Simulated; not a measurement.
# Cu(111) slab, 3 layers: phonon inputs changed, part 2 of 2

Which inputs matter for the phonons of Cu(111) slab, 3 layers, and which break the run?

DFT PBEsol, scalar-relativistic, plane waves, PAW.

So far, highest frequency on the path or at a solved wavevector (cm⁻¹): step 3 (the dispersion) 279.

**4. Test: a path without a q mesh**

The change under test: a path without a q mesh. Against the base run the input also has a cap on SCF iterations.

Input file input.yaml:

```yaml
crystal:
  lattice:
    - [2.4697446222, 0.0, 0.0]
    - [-1.2348723111, 2.1388615836, 0.0]
    - [0.0, 0.0, 32.1369403581]
  atoms:
    - { symbol: Cu, position: [0.0, 0.0, 0.2028144824] }
    - { symbol: Cu, position: [0.3333333333, 0.6666666667, 0.2671142587] }
    - { symbol: Cu, position: [0.6666666667, 0.3333333333, 0.3314140349] }
  periodic: [true, true, false]
kpoints:
  mp_grid: { grid: [18, 18, 1] }
hamiltonian:
  xc: pbesol
scf:
  occupations: { method: methfessel_paxton, width: 0.15 }
  max_iter: 60
output:
  eigenvalues: true
phonons:
  method: dfpt
  qpath: { path: [[0, 0, 0], [0.5, 0, 0]], npoints: 10 }
```

Launch:

```
> dft run input.yaml --threads 8 --pin off --max-ram 14336MiB --backend cpu --events-out ev --progress --plain --runs-dir out
```

Numbers of over 12 decimals in the logs are rounded to 6 here.

Log:

```text
Error: invalid value for `phonons.qpath`: set with method: dfpt but no qmesh — the dispersion is interpolated from the force constants that qmesh's solves give; without qmesh the run has at most the zone centre's force constants, and it interpolates nothing from them; set qmesh ([4, 4, 4], say), the mesh of wave vectors that is solved, alongside qpath
```

Elapsed: 0.02 s, on 8 threads of Arm Neoverse V2, shared host; peak memory 0.032 GiB.

The input was rejected at the start.

The program's message: “Error: invalid value for `phonons.qpath`: set with method: dfpt but no qmesh — the dispersion is interpolated from the force constants that qmesh's solves give; without qmesh the run has at most the z …”

The fault put into the input: a path without a q mesh.

**5. Test: Gaussian smearing 0.3 eV**

The change under test: Gaussian smearing 0.3 eV. Smearing changes how the states near the Fermi level or the gap screen a displacement. Against the base run the input also has a 2×2×1 q mesh.

input.yaml, the sections that differ from step 4:

```yaml
scf:
  occupations: { method: gaussian, width: 0.3 }
phonons:
  method: dfpt
  qmesh: [2, 2, 1]
  temperatures: { t_max: 1000, t_step: 50 }
  qpath:
    path:
      - [0.0, 0.0, 0.0]
      - [0.5, 0.0, 0.0]
      - [0.33333333, 0.33333333, 0.0]
      - [0.0, 0.0, 0.0]
    npoints: 10
# crystal, kpoints, hamiltonian, output: as in step 4
```

Log:

```text
[...]
Crystal: 3 atoms, lattice volume = 169.762 Å³
Basis set: ecut = 420 eV, 3209 PW (Γ), exchange–correlation on 36×36×432 points (8 copies of the dense FFT grid, shifted against one another)
Bands: 35, of which v1, the nominal top of the filled ones, is band 29 counted from 1 (28 counted from 0)
Symmetry: 12 space group operations
k-points: 37 of 324 (irreducible under 6 space group operations, time reversal used)
[...]
SCF iter   1: F=—  HF=-19765.249391 eV  |F-HF|=—  |Δ(HF+E_count)|=         —  Δρ=1.01e-2  dr2=1.27e-1  ethr=1.77e-3  ⟨swp⟩=12.9  Hψ=8488  notcnv=0
[...]
SCF iter  12: F=-19765.226969 eV  HF=-19765.226969 eV  |F-HF|=2.04e-10  |Δ(HF+E_count)|=  2.40e-10  Δρ=7.31e-9  dr2=7.45e-14  ethr=1.00e-12  ⟨swp⟩=7.5  Hψ=7681  notcnv=0
SCF 1 converged in 12 iterations: F = -19765.226969 eV  dr2 = 7.45e-14
[...]
SCF converged after 12 iterations
Free energy (F): -19765.226969 eV
[...]
Internal energy: -19765.164404 eV  (E = F + TS)
E sigma→0 (E₀):  -19765.195687 eV
Entropy (-TS):   -0.062565 eV (-20.855 meV/atom)
Fermi energy:    -4.996569 eV
[...]
--- Band table (eV; the first three rows and the last of 37) ---
  k-point 0: bands = [... 25 lower, -6.8582, -6.8582, -6.7143, -6.6445, -6.6445, -5.4035, -0.5374 (-0.5408°), -0.1711 (-0.1959°), ... 2 higher]
  k-point 1: bands = [... 25 lower, -7.0828, -6.8611, -6.8174, -6.6445, -6.4214, -5.1036, -0.4494 (-0.4526°), -0.0681 (-0.0931°), ... 2 higher]
  k-point 2: bands = [... 25 lower, -7.2282, -7.0226, -6.8717, -6.6446, -6.0214, -4.4460, -0.1857 (-0.1883°), 0.2407 (0.2152°), ... 2 higher]
  k-point 36: bands = [... 25 lower, -6.7844, -6.7466, -0.9567, -0.9567, -0.4446, 0.0967, 1.5604, 1.5604, ... 2 higher]
  ° read free of the cell's end (the report's vacuum.weakly_bound_levels)
[...]
ASR residual: 5.058e-5 → 0.000e0 eV/Å²; symmetrization residual: 9.264e-6 eV/Å²
[...]
ASR residual per site (eV/Å²): 1.67e-5 5.06e-5 2.03e-5
  Γ frequencies (cm⁻¹): 0.00 0.00 0.00 56.36 56.36 101.71 101.71 137.81 232.05
--- Phonons (arbitrary-q DFPT): 2 irreducible q on the 2×2×1 mesh ---
[...]
interpolated dispersion: 31 rows × 9 modes
[...]
zero-point energy: 0.094436 eV/cell   skipped modes (ω ≤ 0): 4, of them read as no rigid motion or as one in doubt: 1 (6.667e-3 modes/cell left out, lowest -5.14 cm⁻¹)   left out of the sums: 1.11e-3 of the cell's modes: C_V's classical limit lies that fraction below 3 k_B per atom; for a crystal, a wire or a layer, F and S can be off by more, and a phonons.interpolated_qmesh denser along its periods is the remedy for the sampling
```

Run time: 84 s. Hardware: 8 threads; peak memory 1.7 GiB.

This step gave:

- sum-rule residual before enforcement: 5.06e-5 eV/Å²
- highest optical mode at the zone centre (no LO-TO term): 232.1 cm⁻¹
- lowest optical zone-centre mode: 56.36 cm⁻¹
- lowest mode on the q mesh (acoustic modes at Γ apart): 56.36 cm⁻¹
- highest frequency at a solved wavevector (no LO-TO term at Γ): 279.3 cm⁻¹

Frequencies (cm⁻¹) solved at each irreducible wavevector; negative means imaginary. Frequencies by wavevector, by row:

```csv
q in reciprocal lattice units,star,mode 1,mode 2,mode 3,mode 4,mode 5,mode 6,mode 7,mode 8,mode 9
0 0 0,1,0,0,0,56.4,56.4,101.7,101.7,137.8,232.1
0 -0.5 0,3,113.1,140.2,141.6,157.2,176.4,177.1,254.7,261.3,279.3
```

Patterns of degenerate modes are one choice out of their space. Modes at Γ:

```csv
mode,frequency (cm⁻¹),symmetry
1,0.0,acoustic
2,0.0,acoustic
3,0.0,acoustic
4,56.4,Eg
5,56.4,Eg
6,101.7,Eu
7,101.7,Eu
8,137.8,A1g
9,232.1,A2u
```

With Gaussian smearing 0.3 eV the modes at Γ move by up to 4.0 cm⁻¹.

**6. Summary of results**

- highest optical mode at the zone centre (no LO-TO term), base: 232 cm⁻¹
- lowest optical zone-centre mode, base: 52.3 cm⁻¹
- highest optical mode at the zone centre (no LO-TO term), Gaussian smearing 0.3 eV: 232 cm⁻¹
- lowest optical zone-centre mode, Gaussian smearing 0.3 eV: 56.4 cm⁻¹

**Reading.** With a path without a q mesh the run was refused at the start: a path without a q mesh. With Gaussian smearing 0.3 eV the modes at Γ move by up to 4.0 cm⁻¹. With no gap, or one that is small against the smearing, the frequencies hang on the k mesh and the smearing, most of all near Kohn anomalies. In a sheet or slab the interpolated bending branch near Γ is rough, since the rotational sum rule isn't imposed. A phonon run warned that its eigensolver left some bands unconverged in a pass. The starting cell was built on a prototype and not taken from a measurement. These are harmonic frequencies at zero temperature: anharmonic shifts, linewidths and thermal expansion are left out.

[Logs are printed without paths, hosts, clocks, repeated set-up lines and the standing remarks that a program may print on its own settings, such as how far it seeks lower states.]

[Hosts, paths, dates, database ids (printed as entryN), source tags and the programs' standing remarks are cut or masked in the printed files.]
